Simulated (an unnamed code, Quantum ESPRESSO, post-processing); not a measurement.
# honeycomb GeS, 1 layer in a field-effect set-up, part 4 of 7

Wanted: induced charge and band edges of honeycomb GeS, 1 layer beside a charged plate.

Quantum ESPRESSO 7.5; plane-wave DFT, PBE, GBRV ultrasoft pseudopotentials; geometry by the unnamed code with PAW datasets.

So far. Step 3 (Self-consistent run: neutral sheet, no gate): The run needed 13 iterations to bring the estimated error under 1e-07 Ry. Step 6 (Bands along a path: neutral sheet, no gate): Along this path the valence top lies between K and Γ and the conduction bottom between Γ and M.

**7. Ground state: charge -0.0422 e against a gate**

gate = .true. adds a charged plate at zgate that balances tot_charge; a barrier (block_1 to block_2, block_height) keeps the electrons off it, and dipfield leaves the far side free of field. Negative tot_charge adds electrons. The total energies that the log prints beside a gate are not used here.

g1.in reads:

```
&control
  prefix = 'g1'
  outdir = './out'
  pseudo_dir = './pseudo'
  calculation = 'scf'
  tprnfor = .true.
  tefield = .true.
  dipfield = .true.
  gate = .true.
/
&system
  ibrav = 0
  nat = 2
  ntyp = 2
  ecutwfc = 40
  ecutrho = 200
  occupations = 'smearing'
  smearing = 'fd'
  degauss = 0.004
  edir = 3
  emaxpos = 0.236288
  eopreg = 0.01
  eamp = 0.0
  zgate = 0.248288
  block = .true.
  block_1 = 0.162671
  block_2 = 0.333904
  block_height = 2.0
  tot_charge = -0.0422
  nbnd = 16
/
&electrons
  conv_thr = 1e-07
  mixing_beta = 0.4
  electron_maxstep = 120
  mixing_mode = 'local-TF'
  startingpot = 'file'
/
ATOMIC_SPECIES
  S   32.0600  s_pbe_v1.4.uspp.F.UPF
  Ge  72.6300  ge_pbe_v1.4.uspp.F.UPF
CELL_PARAMETERS angstrom
  3.49055984161745 0.00000000000000 -0.00000000000000
  -1.74527992080872 3.02291349627050 -0.00000000000000
  -0.00000000000000 -0.00000000000000 23.36000000000000
ATOMIC_POSITIONS crystal
  S   0.666666666667 0.333333333333 0.471000136481
  Ge  0.333333333333 0.666666666667 0.528999863519
K_POINTS automatic
  12 12 1 0 0 0
```

Run with:

```bash
> cp -r out/g0.save out/g1.save
> OMP_NUM_THREADS=1 mpirun -n 4 pw.x -nk 4 -in g1.in > g1.out
```

What it wrote:

```text
[banner, memory and clock lines left out]
Program PWSCF v.7.5 starts
[citation notice left out]

[...]
Message from routine setup:
[...]
bravais-lattice index     =            0
     lattice parameter (alat)  =       6.5962  a.u.
     unit-cell volume          =    1663.3753 (a.u.)^3
     number of atoms/cell      =            2
     number of atomic types    =            2
     number of electrons       =        20.04
     number of Kohn-Sham states=           16
     kinetic-energy cutoff     =      40.0000  Ry
     charge density cutoff     =     200.0000  Ry
     scf convergence threshold =      1.0E-07
     mixing beta               =       0.4000
     number of iterations used =            8  local-TF  mixing
     Exchange-correlation=  SLA  PW   PBX  PBC
                           (   1   4   3   4   0   0   0)

[...]
PseudoPot. # 1 for S  read from file:
     ./pseudo/s_pbe_v1.4.uspp.F.UPF
     Pseudo is Ultrasoft + core correction, Zval =  6.0
     Generated by new atomic code, or converted to UPF format
     Using radial grid of  907 points,  6 beta functions with:
                l(1) =   0
                l(2) =   0
                l(3) =   1
                l(4) =   1
                l(5) =   2
                l(6) =   2
     Q(r) pseudized with  8 coefficients,  rinner =    1.300   1.300   1.300
                                                       1.300   1.300

     PseudoPot. # 2 for Ge read from file:
     ./pseudo/ge_pbe_v1.4.uspp.F.UPF
     Pseudo is Ultrasoft + core correction, Zval = 14.0
     Generated by new atomic code, or converted to UPF format
     Using radial grid of  873 points,  6 beta functions with:
                l(1) =   0
                l(2) =   0
                l(3) =   1
                l(4) =   1
                l(5) =   2
                l(6) =   2
     Q(r) pseudized with  8 coefficients,  rinner =    1.400   1.400   1.400
                                                       1.400   1.400

     atomic species   valence    mass     pseudopotential
     S                 6.00    32.06000     S ( 1.00)
     Ge               14.00    72.63000     Ge( 1.00)

      6 Sym. Ops. (no inversion) found

                                    s                        frac. trans.

      isym =  1     identity

 cryst.   s( 1) = (     1          0          0      )
                  (     0          1          0      )
                  (     0          0          1      )

 cart.    s( 1) = (  1.0000000 -0.0000000  0.0000000 )
                  (  0.0000000  1.0000000  0.0000000 )
                  (  0.0000000  0.0000000  1.0000000 )

      isym =  2     120 deg rotation - cryst. axis [0,0,1]

 cryst.   s( 2) = (     0          1          0      )
                  (    -1         -1          0      )
                  (     0          0          1      )

 cart.    s( 2) = ( -0.5000000 -0.8660254  0.0000000 )
                  (  0.8660254 -0.5000000  0.0000000 )
                  (  0.0000000  0.0000000  1.0000000 )

      isym =  3     120 deg rotation - cryst. axis [0,0,-1]

 cryst.   s( 3) = (    -1         -1          0      )
                  (     1          0          0      )
                  (     0          0          1      )

 cart.    s( 3) = ( -0.5000000  0.8660254  0.0000000 )
                  ( -0.8660254 -0.5000000  0.0000000 )
                  (  0.0000000  0.0000000  1.0000000 )

      isym =  4     inv. 180 deg rotation - cart. axis [1,0,0]

 cryst.   s( 4) = (    -1          0          0      )
                  (     1          1          0      )
                  (     0          0          1      )

 cart.    s( 4) = ( -1.0000000  0.0000000  0.0000000 )
                  (  0.0000000  1.0000000  0.0000000 )
                  (  0.0000000  0.0000000  1.0000000 )

      isym =  5     inv. 180 deg rotation - cryst. axis [0,1,0]

 cryst.   s( 5) = (     1          1          0      )
                  (     0         -1          0      )
                  (     0          0          1      )

 cart.    s( 5) = (  0.5000000  0.8660254  0.0000000 )
                  (  0.8660254 -0.5000000  0.0000000 )
                  (  0.0000000  0.0000000  1.0000000 )

      isym =  6     inv. 180 deg rotation - cryst. axis [1,1,0]

 cryst.   s( 6) = (     0         -1          0      )
                  (    -1          0          0      )
                  (     0          0          1      )

 cart.    s( 6) = (  0.5000000 -0.8660254  0.0000000 )
                  ( -0.8660254 -0.5000000  0.0000000 )
                  (  0.0000000  0.0000000  1.0000000 )

[...]
number of k points=    19  Fermi-Dirac smearing, width (Ry)=  0.0040
[...]
Dense  grid:    79381 G-vectors     FFT dimensions: (  30,  30, 200)

     Smooth grid:    56739 G-vectors     FFT dimensions: (  27,  27, 180)

     Adding charged plate to compensate the charge of the system - add_gatefield
     see PRB 89, 245406 (2014), works only for 2D systems perpendicular to z
                                i.e. 3rd lattice vector is (0,0,c)

        prefactor of the potential in [Ha a.u.]:    -0.007037
               position of the gate within cell:     0.24829
         ion-gate + gate-gate contribution to the total energy:    -2.397089
                         gate-gate contribution:     0.002185

[...]
Dipole               -0.2260 Ry au,         -0.5744 Debye
[...]
total energy              =    -239.85623998 Ry
     estimated scf accuracy    <       0.00017448 Ry

     iteration #  5     ecut=    40.00 Ry     beta= 0.40
[...]
[...]
------------------
[...]
negative rho (up, down):  4.580E-03 0.000E+00

[...]
Dipole               -0.2087 Ry au,         -0.5304 Debye
[...]
total energy              =    -239.85621433 Ry
     estimated scf accuracy    <       0.00012669 Ry

     iteration #  6     ecut=    40.00 Ry     beta= 0.40
[...]
[...]
------------------
[...]
negative rho (up, down):  2.981E-03 0.000E+00

[...]
Dipole               -0.2125 Ry au,         -0.5402 Debye
[...]
total energy              =    -239.85616886 Ry
     estimated scf accuracy    <       0.00007263 Ry

[...]
iteration #  9     ecut=    40.00 Ry     beta= 0.40
[...]
[...]
------------------
[...]
negative rho (up, down):  7.225E-04 0.000E+00

[...]
Dipole               -0.2561 Ry au,         -0.6509 Debye
[...]
total energy              =    -239.85610074 Ry
     estimated scf accuracy    <       0.00000373 Ry

     iteration # 10     ecut=    40.00 Ry     beta= 0.40
[...]
[...]
------------------
[...]
negative rho (up, down):  1.920E-04 0.000E+00

[...]
Dipole               -0.2594 Ry au,         -0.6594 Debye
[...]
total energy              =    -239.85609574 Ry
     estimated scf accuracy    <       0.00000207 Ry

     iteration # 11     ecut=    40.00 Ry     beta= 0.40
[...]
[...]
------------------
[...]
negative rho (up, down):  1.866E-04 0.000E+00

[...]
Dipole               -0.2603 Ry au,         -0.6617 Debye
[...]
total energy              =    -239.85609558 Ry
     estimated scf accuracy    <       0.00000026 Ry

     iteration # 12     ecut=    40.00 Ry     beta= 0.40
[...]
[...]
------------------
[...]
negative rho (up, down):  7.239E-05 0.000E+00

[...]
Dipole               -0.2600 Ry au,         -0.6608 Debye
[...]
End of self-consistent calculation

          k = 0.0000 0.0000 0.0000 (  7157 PWs)   bands (ev):

   -27.0598 -27.0598 -26.9998 -26.9998 -26.9897 -17.0686  -9.7693  -3.9850
    -3.9850  -3.9274  -0.5466   1.6229   1.6229   1.8821   2.3514   3.1336

     occupation numbers
     1.0000   1.0000   1.0000   1.0000   1.0000   1.0000   1.0000   1.0000
     1.0000   1.0000   0.0000   0.0000   0.0000   0.0000   0.0000   0.0000

          k = 0.0000 0.0962 0.0000 (  7179 PWs)   bands (ev):

   -27.0603 -27.0583 -27.0009 -27.0000 -26.9887 -16.9869  -9.7341  -4.5950
    -4.1086  -3.8198  -0.1898   1.3736   1.7448   2.0176   2.4733   3.2563

     occupation numbers
     1.0000   1.0000   1.0000   1.0000   1.0000   1.0000   1.0000   1.0000
     1.0000   1.0000   0.0000   0.0000   0.0000   0.0000   0.0000   0.0000

[...]
the Fermi energy is    -1.1421 ev

!    total energy              =    -239.85609536 Ry
     estimated scf accuracy    <       0.00000009 Ry
     smearing contrib. (-TS)   =      -0.00043770 Ry
     internal energy E=F+TS    =    -239.85565767 Ry

     The total energy is F=E-TS. E is the sum of the following terms:
     one-electron contribution =    -901.27676248 Ry
     hartree contribution      =     459.56101894 Ry
     xc contribution           =     -66.65535916 Ry
     ewald contribution        =     270.91202383 Ry
     electric field correction =       0.00051056 Ry
     gate field correction     =      -2.39708936 Ry

     convergence has been achieved in  12 iterations

     negative rho (up, down):  7.239E-05 0.000E+00

     Forces acting on atoms (cartesian axes, Ry/au):

     atom    1 type  1   force =     0.00000000    0.00000000   -0.00177775
     atom    2 type  2   force =     0.00000000    0.00000000    0.00177775
     The non-local contrib.  to forces
     atom    1 type  1   force =     0.00000000   -0.00000000    0.26397079
     atom    2 type  2   force =     0.00000000    0.00000000   -0.99764109
     The ionic contribution  to forces
     atom    1 type  1   force =    -0.00000000    0.00000000  -20.65481414
     atom    2 type  2   force =     0.00000000   -0.00000000   20.65481414
     The local contribution  to forces
     atom    1 type  1   force =    -0.00000000    0.00000000   20.33228480
     atom    2 type  2   force =     0.00000000   -0.00000000  -19.81023236
     The core correction contribution to forces
     atom    1 type  1   force =     0.00000000   -0.00000000   -0.01406902
     atom    2 type  2   force =     0.00000000   -0.00000000    0.01364864
     The Hubbard contrib.    to forces
     atom    1 type  1   force =     0.00000000    0.00000000    0.00000000
     atom    2 type  2   force =     0.00000000    0.00000000    0.00000000
     The SCF correction term to forces
     atom    1 type  1   force =    -0.00000000    0.00000000    0.00037181
     atom    2 type  2   force =     0.00000002   -0.00000002   -0.00029639

     Gate contribution to forces:
     atom    1 type  1   force =     0.00000000    0.00000000    0.04682911
     atom    2 type  2   force =     0.00000000    0.00000000    0.08641257

     Total force =     0.002514     Total SCF correction =     0.000475
     SCF correction compared to forces is large: reduce conv_thr to get better values

[...]
```

Numbers from this step:

| Item | Value |
| --- | --- |
| Fermi energy | -1.142 eV |

The run needed 12 iterations to bring the estimated error under 1e-07 Ry.

**8. Valence density**

g1.rho.in reads:

```
&inputpp
  prefix = 'g1'
  outdir = './out'
  filplot = 'g1.rho.dat'
  plot_num = 0
/
```

Run with:

```bash
> OMP_NUM_THREADS=1 mpirun -n 4 pp.x -in g1.rho.in > g1.rho.out
```

Numbers from this step:

| Property | Result |
| --- | --- |
| electrons by integration | 20.04 e |

The density integrates to 20.042 electrons, as the 20.04 of the input ask.

**9. Potential by pp.x**

The potential should show the barrier, the kink at the plate, the step of the dipole correction and a flat far side.

g1.pot.in reads:

```
&inputpp
  prefix = 'g1'
  outdir = './out'
  filplot = 'g1.pot.dat'
  plot_num = 11
/
```

Run with:

```bash
> OMP_NUM_THREADS=1 mpirun -n 4 pp.x -in g1.pot.in > g1.pot.out
```

What it wrote:

```text
[banner, memory and clock lines left out]
Program POST-PROC v.7.5 starts
[citation notice left out]

[...]
./out/g1.save/

[...]
negative rho (up, down):  7.239E-05 0.000E+00

     Adding external electric field

     Computed dipole along edir(3) :
        Dipole               -0.2600 Ry au,         -0.6608 Debye
        Dipole field         -0.0020 Ry au,

        Potential amp.        0.1717 Ry
        Total length         43.7026 bohr

     Calling punch_plot, plot_num =  11

     Adding external electric field

     Computed dipole along edir(3) :
        Dipole               -0.2600 Ry au,         -0.6608 Debye
        Dipole field         -0.0020 Ry au,

        Potential amp.        0.1717 Ry
        Total length         43.7026 bohr

     Writing data to file  g1.pot.dat
     Message from routine chdens:
     namelist plot not found or invalid, exiting
```

Electrostatic potential energy of an electron, with the sawtooth; zero at the Fermi level. Table of potential energy, planar mean by z:

| z (Å) | potential energy, planar mean (eV) |
| --- | --- |
| 0.0 | 3.41 |
| 0.5 | 3.41 |
| 1.0 | 3.41 |
| 1.5 | 3.41 |
| 2.0 | 3.41 |
| 2.5 | 3.41 |
| 3.0 | 3.41 |
| 3.5 | 3.41 |
| 4.0 | 25.1 |
| 4.5 | 30.6 |
| 5.0 | 30.6 |
| 5.5 | 30.5 |
| 6.0 | 28.4 |
| 6.5 | 28.8 |
| 7.0 | 29.1 |
| 7.5 | 28.9 |
| 8.0 | 2.64 |
| 8.5 | 2.99 |
| 9.0 | 3.27 |
| 9.5 | 3.28 |
| 10.0 | 2.00 |
| 10.5 | -4.50 |
| 11.0 | -12.4 |
| 11.5 | -8.68 |
| 12.0 | -9.22 |
| 12.5 | -9.33 |
| 13.0 | -3.94 |
| 13.5 | 1.35 |
| 14.0 | 2.86 |
| 14.5 | 3.26 |
| 15.0 | 3.37 |
| 15.5 | 3.40 |
| 16.0 | 3.41 |
| 16.5 | 3.41 |
| 17.0 | 3.41 |
| 17.5 | 3.41 |
| 18.0 | 3.41 |
| 18.5 | 3.41 |
| 19.0 | 3.41 |
| 19.5 | 3.41 |
| 20.0 | 3.41 |
| 20.5 | 3.41 |
| 21.0 | 3.41 |
| 21.5 | 3.41 |
| 22.0 | 3.41 |
| 22.5 | 3.41 |
| 23.0 | 3.41 |

**10. Induced charge**

The planar mean by z:

z (Å), planar mean (e/Å³) and a bar from the least value:
```
        5    0.00000 ##
        6    0.00000 ##
        7   -0.00001 ##
        8    0.00001 ##
        9    0.00069 #########
       10    0.00266 ##############################
       11    0.00066 #########
       12   -0.00018 
       13    0.00008 ###
       14   -0.00001 ##
       15    0.00000 ##
       16    0.00000 ##
```

The running integral, electrons below z by z:

| z (Å) | running integral, electrons below z (e/Å²) |
| --- | --- |
| 6 | -2.9e-7 |
| 7 | -4.4e-6 |
| 8 | -2.3e-5 |
| 9 | 2.7e-4 |
| 10 | 0.00208 |
| 11 | 0.00360 |
| 12 | 0.00401 |
| 13 | 0.00400 |
| 14 | 0.00400 |
| 15 | 0.00400 |
| 16 | 0.00400 |
| 17 | 0.00400 |
| 18 | 0.00400 |
| 19 | 0.00400 |
| 20 | 0.00400 |
| 21 | 0.00400 |
| 22 | 0.00400 |
| 23 | 0.00400 |

**11. Ground state: charge 0.0422 e against a gate**

g2.in, as its differences from the input of step 7:

```diff
@@ -1,3 +1,3 @@
 &control
-  prefix = 'g1'
+  prefix = 'g2'
   outdir = './out'
@@ -28,3 +28,3 @@
   block_height = 2.0
-  tot_charge = -0.0422
+  tot_charge = 0.0422
   nbnd = 16
```

Run with:

```bash
> cp -r out/g1.save out/g2.save
> OMP_NUM_THREADS=1 mpirun -n 4 pw.x -nk 4 -in g2.in > g2.out
```

What it wrote:

```text
[banner, memory and clock lines left out]
Program PWSCF v.7.5 starts
[...]
Message from routine setup:
[...]
number of electrons       =        19.96
     number of Kohn-Sham states=           16
     kinetic-energy cutoff     =      40.0000  Ry
     charge density cutoff     =     200.0000  Ry
[...]
number of k points=    19  Fermi-Dirac smearing, width (Ry)=  0.0040
[...]
Dense  grid:    79381 G-vectors     FFT dimensions: (  30,  30, 200)
[...]
The initial density is read from file :
[...]
negative rho (up, down):  7.209E-05 0.000E+00
[...]
Starting wfcs are   13 randomized atomic wfcs +    3 random wfcs
[...]
negative rho (up, down):  1.108E-03 0.000E+00
[...]
estimated scf accuracy    <       0.21663203 Ry
[...]
negative rho (up, down):  4.100E-03 0.000E+00
[...]
estimated scf accuracy    <       0.08883677 Ry
[...]
negative rho (up, down):  4.537E-03 0.000E+00
[...]
estimated scf accuracy    <       0.00706340 Ry
[...]
negative rho (up, down):  3.634E-03 0.000E+00
[...]
estimated scf accuracy    <       0.00143003 Ry
[...]
negative rho (up, down):  1.659E-03 0.000E+00
[...]
estimated scf accuracy    <       0.00068231 Ry
[...]
negative rho (up, down):  7.165E-04 0.000E+00
[...]
estimated scf accuracy    <       0.00038088 Ry
[...]
negative rho (up, down):  3.673E-04 0.000E+00
[...]
estimated scf accuracy    <       0.00039074 Ry
[...]
negative rho (up, down):  1.376E-04 0.000E+00
[...]
estimated scf accuracy    <       0.00026369 Ry
[...]
negative rho (up, down):  9.996E-04 0.000E+00
[...]
estimated scf accuracy    <       0.00038329 Ry
[...]
negative rho (up, down):  7.295E-04 0.000E+00
[...]
estimated scf accuracy    <       0.00003900 Ry
[...]
negative rho (up, down):  5.066E-04 0.000E+00
[...]
estimated scf accuracy    <       0.00001491 Ry
[...]
negative rho (up, down):  2.093E-04 0.000E+00
[...]
estimated scf accuracy    <       0.00000346 Ry
[...]
negative rho (up, down):  1.868E-04 0.000E+00
[...]
estimated scf accuracy    <       0.00000063 Ry
[...]
negative rho (up, down):  8.241E-05 0.000E+00
[...]
Total length         43.7026 bohr
[...]
estimated scf accuracy    <       0.00000012 Ry
[...]
negative rho (up, down):  7.391E-05 0.000E+00
[...]
Computed dipole along edir(3) :
[...]
Dipole                0.4168 Ry au,          1.0594 Debye
        Dipole field          0.0031 Ry au,
        Potential amp.       -0.2752 Ry
        Total length         43.7026 bohr
[...]
the Fermi energy is    -3.9744 ev
!    total energy              =    -235.68195421 Ry
     estimated scf accuracy    <       0.00000002 Ry
     smearing contrib. (-TS)   =      -0.00063189 Ry
     internal energy E=F+TS    =    -235.68132232 Ry
[...]
one-electron contribution =    -899.71096492 Ry
     hartree contribution      =     457.31771917 Ry
     xc contribution           =     -66.60724138 Ry
     ewald contribution        =     270.91202383 Ry
     electric field correction =       0.00131252 Ry
     gate field correction     =       2.40582846 Ry
     convergence has been achieved in  15 iterations
     negative rho (up, down):  7.391E-05 0.000E+00
[...]
Total force =     0.004951     Total SCF correction =     0.000680
[...]
```

Read from the output:

```
Fermi energy : -3.974 eV
```

(Part 4 of 7 ends here.)

[Logs are printed without paths, hosts, clocks, repeated set-up lines and the standing remarks that a program may print on its own settings, such as how far it seeks lower states.]

[Hosts, paths, dates, database ids (printed as entryN), source tags and the programs' standing remarks are cut or masked in the printed files.]

[Maps of the electrostatic potential energy from the unnamed code leave out the sawtooth potential of an applied field or a dipole correction, so their vacuum need not be flat; planar profiles and work functions include it.]
